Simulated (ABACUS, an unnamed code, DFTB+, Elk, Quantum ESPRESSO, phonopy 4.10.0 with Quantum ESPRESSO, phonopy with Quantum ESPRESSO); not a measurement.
# Ba3Be (Pm-3m): zone-centre modes from displaced atoms, part 2 of 2

Is this structure of Ba3Be (Pm-3m) stable at the zone centre?

Quantum ESPRESSO 7.5; DFT PBEsol, plane waves, GBRV ultrasoft pseudopotentials (first level; the others are named where they enter).

So far. Step 2 (A first look): No gap opens on this mesh, so smearing is kept; the start stands at -1.8 GPa. Step 4 (Displaced cells, Quantum ESPRESSO PBEsol): The largest force components lie between 0.0046 and 0.019 eV/Å; forces this small want a tight SCF.

The structure was built from a prototype and need not be the compound's stable phase.

## (5) Force constants by phonopy, Quantum ESPRESSO PBEsol

Forces over shifts give the constants, symmetry fills in the rest, and the drift of the forces is removed so that the acoustic modes vanish at Γ.

File phonons.py:

```python
import numpy as np
import phonopy

ph = phonopy.load('phonopy_disp.yaml', produce_fc=False, is_nac=False)
f = np.load('forces.npy')
ph.forces = f - f.mean(axis=1, keepdims=True)
ph.produce_force_constants()
ph.symmetrize_force_constants()
ph.run_qpoints([[0, 0, 0]])
print('THz', np.round(ph.qpoints.frequencies[0], 3))
ph.set_irreps([0, 0, 0], degeneracy_tolerance=0.05)
ph.show_irreps()
```

Command:

```
python phonons.py
```

The program printed:

```text
THz [-2.845 -2.845 -2.845 -0.02  -0.02  -0.02  -0.    -0.     0.     2.808
  2.808  2.808]

-------------------------------
  Irreducible representations
-------------------------------
q-point: [0. 0. 0.]
Point group: m-3m
Point group at q-point: m-3m

Original rotation matrices:

     1         2         3         4         5         6
 --------  --------  --------  --------  --------  --------
  1  0  0  -1  0  0   0 -1  0   0  1  0  -1  0  0   1  0  0
  0  1  0   0 -1  0   1  0  0  -1  0  0   0 -1  0   0  1  0
  0  0  1   0  0 -1   0  0  1   0  0 -1   0  0  1   0  0 -1

     7         8         9        10        11        12
 --------  --------  --------  --------  --------  --------
  0  1  0   0 -1  0   1  0  0  -1  0  0   0 -1  0   0  1  0
 -1  0  0   1  0  0   0 -1  0   0  1  0  -1  0  0   1  0  0
  0  0  1   0  0 -1   0  0 -1   0  0  1   0  0 -1   0  0  1

    13        14        15        16        17        18
 --------  --------  --------  --------  --------  --------
 -1  0  0   1  0  0   0  1  0   0 -1  0   0  0  1   0  0 -1
  0  1  0   0 -1  0   1  0  0  -1  0  0   1  0  0  -1  0  0
  0  0 -1   0  0  1   0  0 -1   0  0  1   0  1  0   0 -1  0

    19        20        21        22        23        24
 --------  --------  --------  --------  --------  --------
  0  0  1   0  0 -1   0  0  1   0  0 -1   0  0  1   0  0 -1
  0 -1  0   0  1  0  -1  0  0   1  0  0   0  1  0   0 -1  0
  1  0  0  -1  0  0   0 -1  0   0  1  0  -1  0  0   1  0  0

    25        26        27        28        29        30
 --------  --------  --------  --------  --------  --------
  0  0 -1   0  0  1   0  0 -1   0  0  1   0  0 -1   0  0  1
  1  0  0  -1  0  0   0 -1  0   0  1  0  -1  0  0   1  0  0
  0 -1  0   0  1  0  -1  0  0   1  0  0   0  1  0   0 -1  0

    31        32        33        34        35        36
 --------  --------  --------  --------  --------  --------
  0  0 -1   0  0  1   0  1  0   0 -1  0   1  0  0  -1  0  0
[...]
37        38        39        40        41        42
 --------  --------  --------  --------  --------  --------
[...]
43        44        45        46        47        48
 --------  --------  --------  --------  --------  --------
[...]
Transformation matrix:

 1.000  0.000  0.000
 0.000  1.000  0.000
 0.000  0.000  1.000

Rotation matrices after transformation matrix:

     E         i        C4        S4       C4^2       sgh
 --------  --------  --------  --------  --------  --------
[...]
C4        S4       C4^2       sgh       C2        sgd
 --------  --------  --------  --------  --------  --------
[...]
C4^2       sgh       C2        sgd       C3        S6
 --------  --------  --------  --------  --------  --------
[...]
C2        sgd       C3        S6        C4        S4
 --------  --------  --------  --------  --------  --------
[...]
C3        S6        C2        sgd       C3        S6
 --------  --------  --------  --------  --------  --------
[...]
C4        S4        C3        S6        C4        S4
 --------  --------  --------  --------  --------  --------
[...]
0  1  0   0 -1  0   0  0  1   0  0 -1   0  0  1   0  0 -1
  1  0  0  -1  0  0   1  0  0  -1  0  0   0 -1  0   0  1  0

    C3        S6        C2        sgd       C3        S6
 --------  --------  --------  --------  --------  --------
  0 -1  0   0  1  0  -1  0  0   1  0  0   0 -1  0   0  1  0
  0  0  1   0  0 -1   0  0  1   0  0 -1   0  0 -1   0  0  1
 -1  0  0   1  0  0   0  1  0   0 -1  0   1  0  0  -1  0  0

    C2        sgd       C3        S6        C4        S4
 --------  --------  --------  --------  --------  --------
 -1  0  0   1  0  0   0  1  0   0 -1  0   1  0  0  -1  0  0
  0  0 -1   0  0  1   0  0 -1   0  0  1   0  0 -1   0  0  1
  0 -1  0   0  1  0  -1  0  0   1  0  0   0  1  0   0 -1  0

Character table:

  1 (  -2.845): T1u
    ( 3,   0.0) ( 3, 180.0) ( 1,   0.0) ( 1, 180.0) ( 1, 180.0) ( 1,   0.0)
    ( 1,   0.0) ( 1, 180.0) ( 1, 180.0) ( 1,   0.0) ( 1, 180.0) ( 1,   0.0)
    ( 1, 180.0) ( 1,   0.0) ( 1, 180.0) ( 1,   0.0) ( 0,   0.0) ( 0,   0.0)
    ( 1, 180.0) ( 1,   0.0) ( 0,   0.0) ( 0,   0.0) ( 1,   0.0) ( 1, 180.0)
    ( 0,   0.0) ( 0,   0.0) ( 1, 180.0) ( 1,   0.0) ( 0,   0.0) ( 0,   0.0)
    ( 1,   0.0) ( 1, 180.0) ( 0,   0.0) ( 0,   0.0) ( 1,   0.0) ( 1, 180.0)
    ( 0,   0.0) ( 0,   0.0) ( 1, 180.0) ( 1,   0.0) ( 0,   0.0) ( 0,   0.0)
    ( 1, 180.0) ( 1,   0.0) ( 0,   0.0) ( 0,   0.0) ( 1,   0.0) ( 1, 180.0)

  4 (  -0.020): Not found. Try adjusting tolerance value in IRREPS.
    ( 6,   0.0) ( 6, 180.0) ( 0,   0.0) ( 0,   0.0) ( 2, 180.0) ( 2,   0.0)
    ( 0,   0.0) ( 0,   0.0) ( 2, 180.0) ( 2,   0.0) ( 0,   0.0) ( 0,   0.0)
    ( 2, 180.0) ( 2,   0.0) ( 0,   0.0) ( 0,   0.0) ( 0,   0.0) ( 0,   0.0)
    ( 0,   0.0) ( 0,   0.0) ( 0,   0.0) ( 0,   0.0) ( 0,   0.0) ( 0,   0.0)
    ( 0,   0.0) ( 0,   0.0) ( 0,   0.0) ( 0,   0.0) ( 0,   0.0) ( 0,   0.0)
    ( 0,   0.0) ( 0,   0.0) ( 0,   0.0) ( 0,   0.0) ( 0,   0.0) ( 0,   0.0)
    ( 0,   0.0) ( 0,   0.0) ( 0,   0.0) ( 0,   0.0) ( 0,   0.0) ( 0,   0.0)
    ( 0,   0.0) ( 0,   0.0) ( 0,   0.0) ( 0,   0.0) ( 0,   0.0) ( 0,   0.0)

 10 (   2.808): T1u
    ( 3,   0.0) ( 3, 180.0) ( 1,   0.0) ( 1, 180.0) ( 1, 180.0) ( 1,   0.0)
    ( 1,   0.0) ( 1, 180.0) ( 1, 180.0) ( 1,   0.0) ( 1, 180.0) ( 1,   0.0)
    ( 1, 180.0) ( 1,   0.0) ( 1, 180.0) ( 1,   0.0) ( 0,   0.0) ( 0,   0.0)
    ( 1, 180.0) ( 1,   0.0) ( 0,   0.0) ( 0,   0.0) ( 1,   0.0) ( 1, 180.0)
    ( 0,   0.0) ( 0,   0.0) ( 1, 180.0) ( 1,   0.0) ( 0,   0.0) ( 0,   0.0)
    ( 1,   0.0) ( 1, 180.0) ( 0,   0.0) ( 0,   0.0) ( 1,   0.0) ( 1, 180.0)
    ( 0,   0.0) ( 0,   0.0) ( 1, 180.0) ( 1,   0.0) ( 0,   0.0) ( 0,   0.0)
    ( 1, 180.0) ( 1,   0.0) ( 0,   0.0) ( 0,   0.0) ( 1,   0.0) ( 1, 180.0)
```

Numbers from this step:

| Property | Result |
| --- | --- |
| highest optical zone-centre mode (no LO-TO term) | 93.66 cm⁻¹ |
| lowest optical zone-centre mode | -94.89 cm⁻¹ |

No LO-TO term; unit eigenvectors of the mass-weighted matrix. The modes at Γ (shares of kinetic energy by element, %) (negative means imaginary):

```
mode  frequency (cm⁻¹)  Be %  Ba %
   1             -94.9    89    11
   2             -94.9    89    11
   3             -94.9    89    11
   4              -0.7     0   100
   5              -0.7     0   100
   6              -0.7     0   100
   7               0.0     2    98
   8               0.0     2    98
   9               0.0     2    98
  10              93.7     9    91
  11              93.7     9    91
  12              93.7     9    91
```

Displacements in mode 1 (-94.9 cm⁻¹), the largest set to 1:
```
Be1  0.00  0.16  1.00
Ba2  0.00 -0.01 -0.06
Ba3  0.00  0.01 -0.06
Ba4  0.00 -0.01  0.05
```

Displacements in mode 10 (93.7 cm⁻¹), the largest set to 1:
```
Be1  0.00  0.09 -1.00
Ba2  0.00  0.03 -0.30
Ba3  0.00 -0.06 -0.30
Ba4  0.00  0.03  0.67
```

The lowest optical mode at Γ is imaginary, 95i cm⁻¹.

## (6) Displaced cells, Elk PBEsol

An all-electron basis needs no pseudopotential; its forces carry a basis error. Each shift is made both ways, which removes forces left at rest. No relaxation ended before, so this is the starting cell.

This step: DFT PBEsol, all-electron LAPW, scalar-relativistic valence (Elk 11.2.3 (patched)).

File forces.py:

```python
import os
import numpy as np
from ase.io import read, write
from ase.calculators.elk import ELK, ElkProfile
from glob import glob

def calculator(label):
    return ELK(profile=ElkProfile(command='elk', sppath=os.path.abspath('species') + '/'), directory=label, tasks=[0], xctype=22, ngridk=np.array((8, 8, 8)),
               rgkmax=8.0, gmaxvr=14.0, lmaxo=8, lmaxapw=10, stype=3, swidth=0.00367, epspot=1e-8, epsengy=1e-6, maxscl=200, mixtype=3, nempty=6)

forces = []
for name in sorted(glob('POSCAR-*')):
    atoms = read(name, format='vasp')
    atoms.calc = calculator(name.replace('POSCAR', 'disp'))
    forces.append(atoms.get_forces())
    print(name, 'energy', round(atoms.get_potential_energy(), 6), 'eV  largest force', round(float(abs(forces[-1]).max()), 5), 'eV/A', flush=True)
np.save('forces.npy', np.array(forces))
```

File POSCAR:

```
Be Ba
 1.0000000000000000
     5.7400078499999996    0.0000000000000000    0.0000000000000000
     0.0000000000000000    5.7400078499999996    0.0000000000000000
     0.0000000000000000    0.0000000000000000    5.7400078499999996
 Be  Ba 
   1   3
Direct
  0.0000000000000000  0.0000000000000000  0.0000000000000000
  0.0000000000000000  0.5000000000000000  0.5000000000000000
  0.5000000000000000  0.0000000000000000  0.5000000000000000
  0.5000000000000000  0.5000000000000000  0.0000000000000000
```

File displace.py:

```python
import phonopy
from phonopy.interface.calculator import read_crystal_structure, write_supercells_with_displacements

cell, info = read_crystal_structure('POSCAR', interface_mode='vasp')
ph = phonopy.Phonopy(cell, supercell_matrix=[1, 1, 1], primitive_matrix='P')
ph.generate_displacements(distance=0.03, is_plusminus=True)
write_supercells_with_displacements('vasp', ph.supercell, ph.supercells_with_displacements)
ph.save('phonopy_disp.yaml')
print(len(ph.supercells_with_displacements), 'displaced supercells of', len(ph.supercell), 'atoms')
```

Command:

```
python displace.py
OMP_NUM_THREADS=2 python forces.py
```

The program printed:

```text
POSCAR-001 energy -664587.056303 eV  largest force 0.01461 eV/A
```

The run was cut off at its time limit.

The time allotted to this level ran out, so this level gives no phonons.

## (7) Forces on displaced atoms, DFTB+ GFN1-xTB

Extended tight binding keeps a minimal basis and fitted matrix elements, to save cost against DFT; its parameters were fitted to molecules. No relaxation ended before, so this is the starting cell.

This step: GFN1-xTB tight binding, periodic (DFTB+ 25.1).

File forces.py:

```python
import os
import numpy as np
from ase.io import read, write
from ase.calculators.dftb import Dftb
from glob import glob

def calculator(label):
    return Dftb(label=label, directory=label, kpts={'size': (6, 6, 6), 'gamma': True}, Hamiltonian_='xTB', Hamiltonian_Method='GFN1-xTB',
                Hamiltonian_SCCTolerance=1e-8, Hamiltonian_MaxSCCIterations=200, Hamiltonian_Filling='Fermi { Temperature [K] = 1160 }',
                Hamiltonian_Mixer='Broyden { MixingParameter = 0.2 }')

forces = []
for name in sorted(glob('POSCAR-*')):
    atoms = read(name, format='vasp')
    atoms.calc = calculator(name.replace('POSCAR', 'disp'))
    forces.append(atoms.get_forces())
    print(name, 'energy', round(atoms.get_potential_energy(), 6), 'eV  largest force', round(float(abs(forces[-1]).max()), 5), 'eV/A', flush=True)
np.save('forces.npy', np.array(forces))
```

POSCAR is that of step 6.

displace.py: that of step 6 with these lines changed.

```diff
@@ -5,3 +5,3 @@
 ph = phonopy.Phonopy(cell, supercell_matrix=[1, 1, 1], primitive_matrix='P')
-ph.generate_displacements(distance=0.03, is_plusminus=True)
+ph.generate_displacements(distance=0.01)
 write_supercells_with_displacements('vasp', ph.supercell, ph.supercells_with_displacements)
```

The program printed:

```text
Note: The following floating-point exceptions are signalling: IEEE_INVALID_FLAG IEEE_DIVIDE_BY_ZERO IEEE_UNDERFLOW_FLAG IEEE_DENORMAL
ERROR STOP
```

The run ended with an error: “ERROR STOP Failure in LAPACK routine zpotrf, unable to complete Cholesky factorization of B, info: 47”.

The program stopped before it gave forces, so this level gives no phonons.

## (8) Results

* highest optical zone-centre mode (no LO-TO term) (first level): 93.7 cm⁻¹

In words: With Quantum ESPRESSO PBEsol the optical modes of Ba3Be at the zone centre run from 95i to 94 cm⁻¹, so the structure is a saddle point at this level. No phonons were obtained from ABACUS PBEsol, Elk PBEsol and DFTB+ GFN1-xTB. Fitted and semiempirical models are trusted only near the systems that they were fitted to. These are harmonic frequencies in the cell as listed, which was not relaxed: anharmonic shifts and linewidths are left out, and soft modes can hang on that cell. Spin-orbit coupling is left out, which can matter for the heavy elements here. In a metal the frequencies hang on the k mesh and the smearing, most of all near Kohn anomalies. The unnamed code's run uses PAW files made for PBE under another functional. The structure is a hypothetical one, built on a prototype.

[Host names and launcher messages were left out of these logs when they were recorded.]

[Logs are printed without paths, hosts, clocks, repeated set-up lines and the standing remarks that a program may print on its own settings, such as how far it seeks lower states.]

[Hosts, paths, dates, database ids (printed as entryN), source tags and the programs' standing remarks are cut or masked in the printed files.]
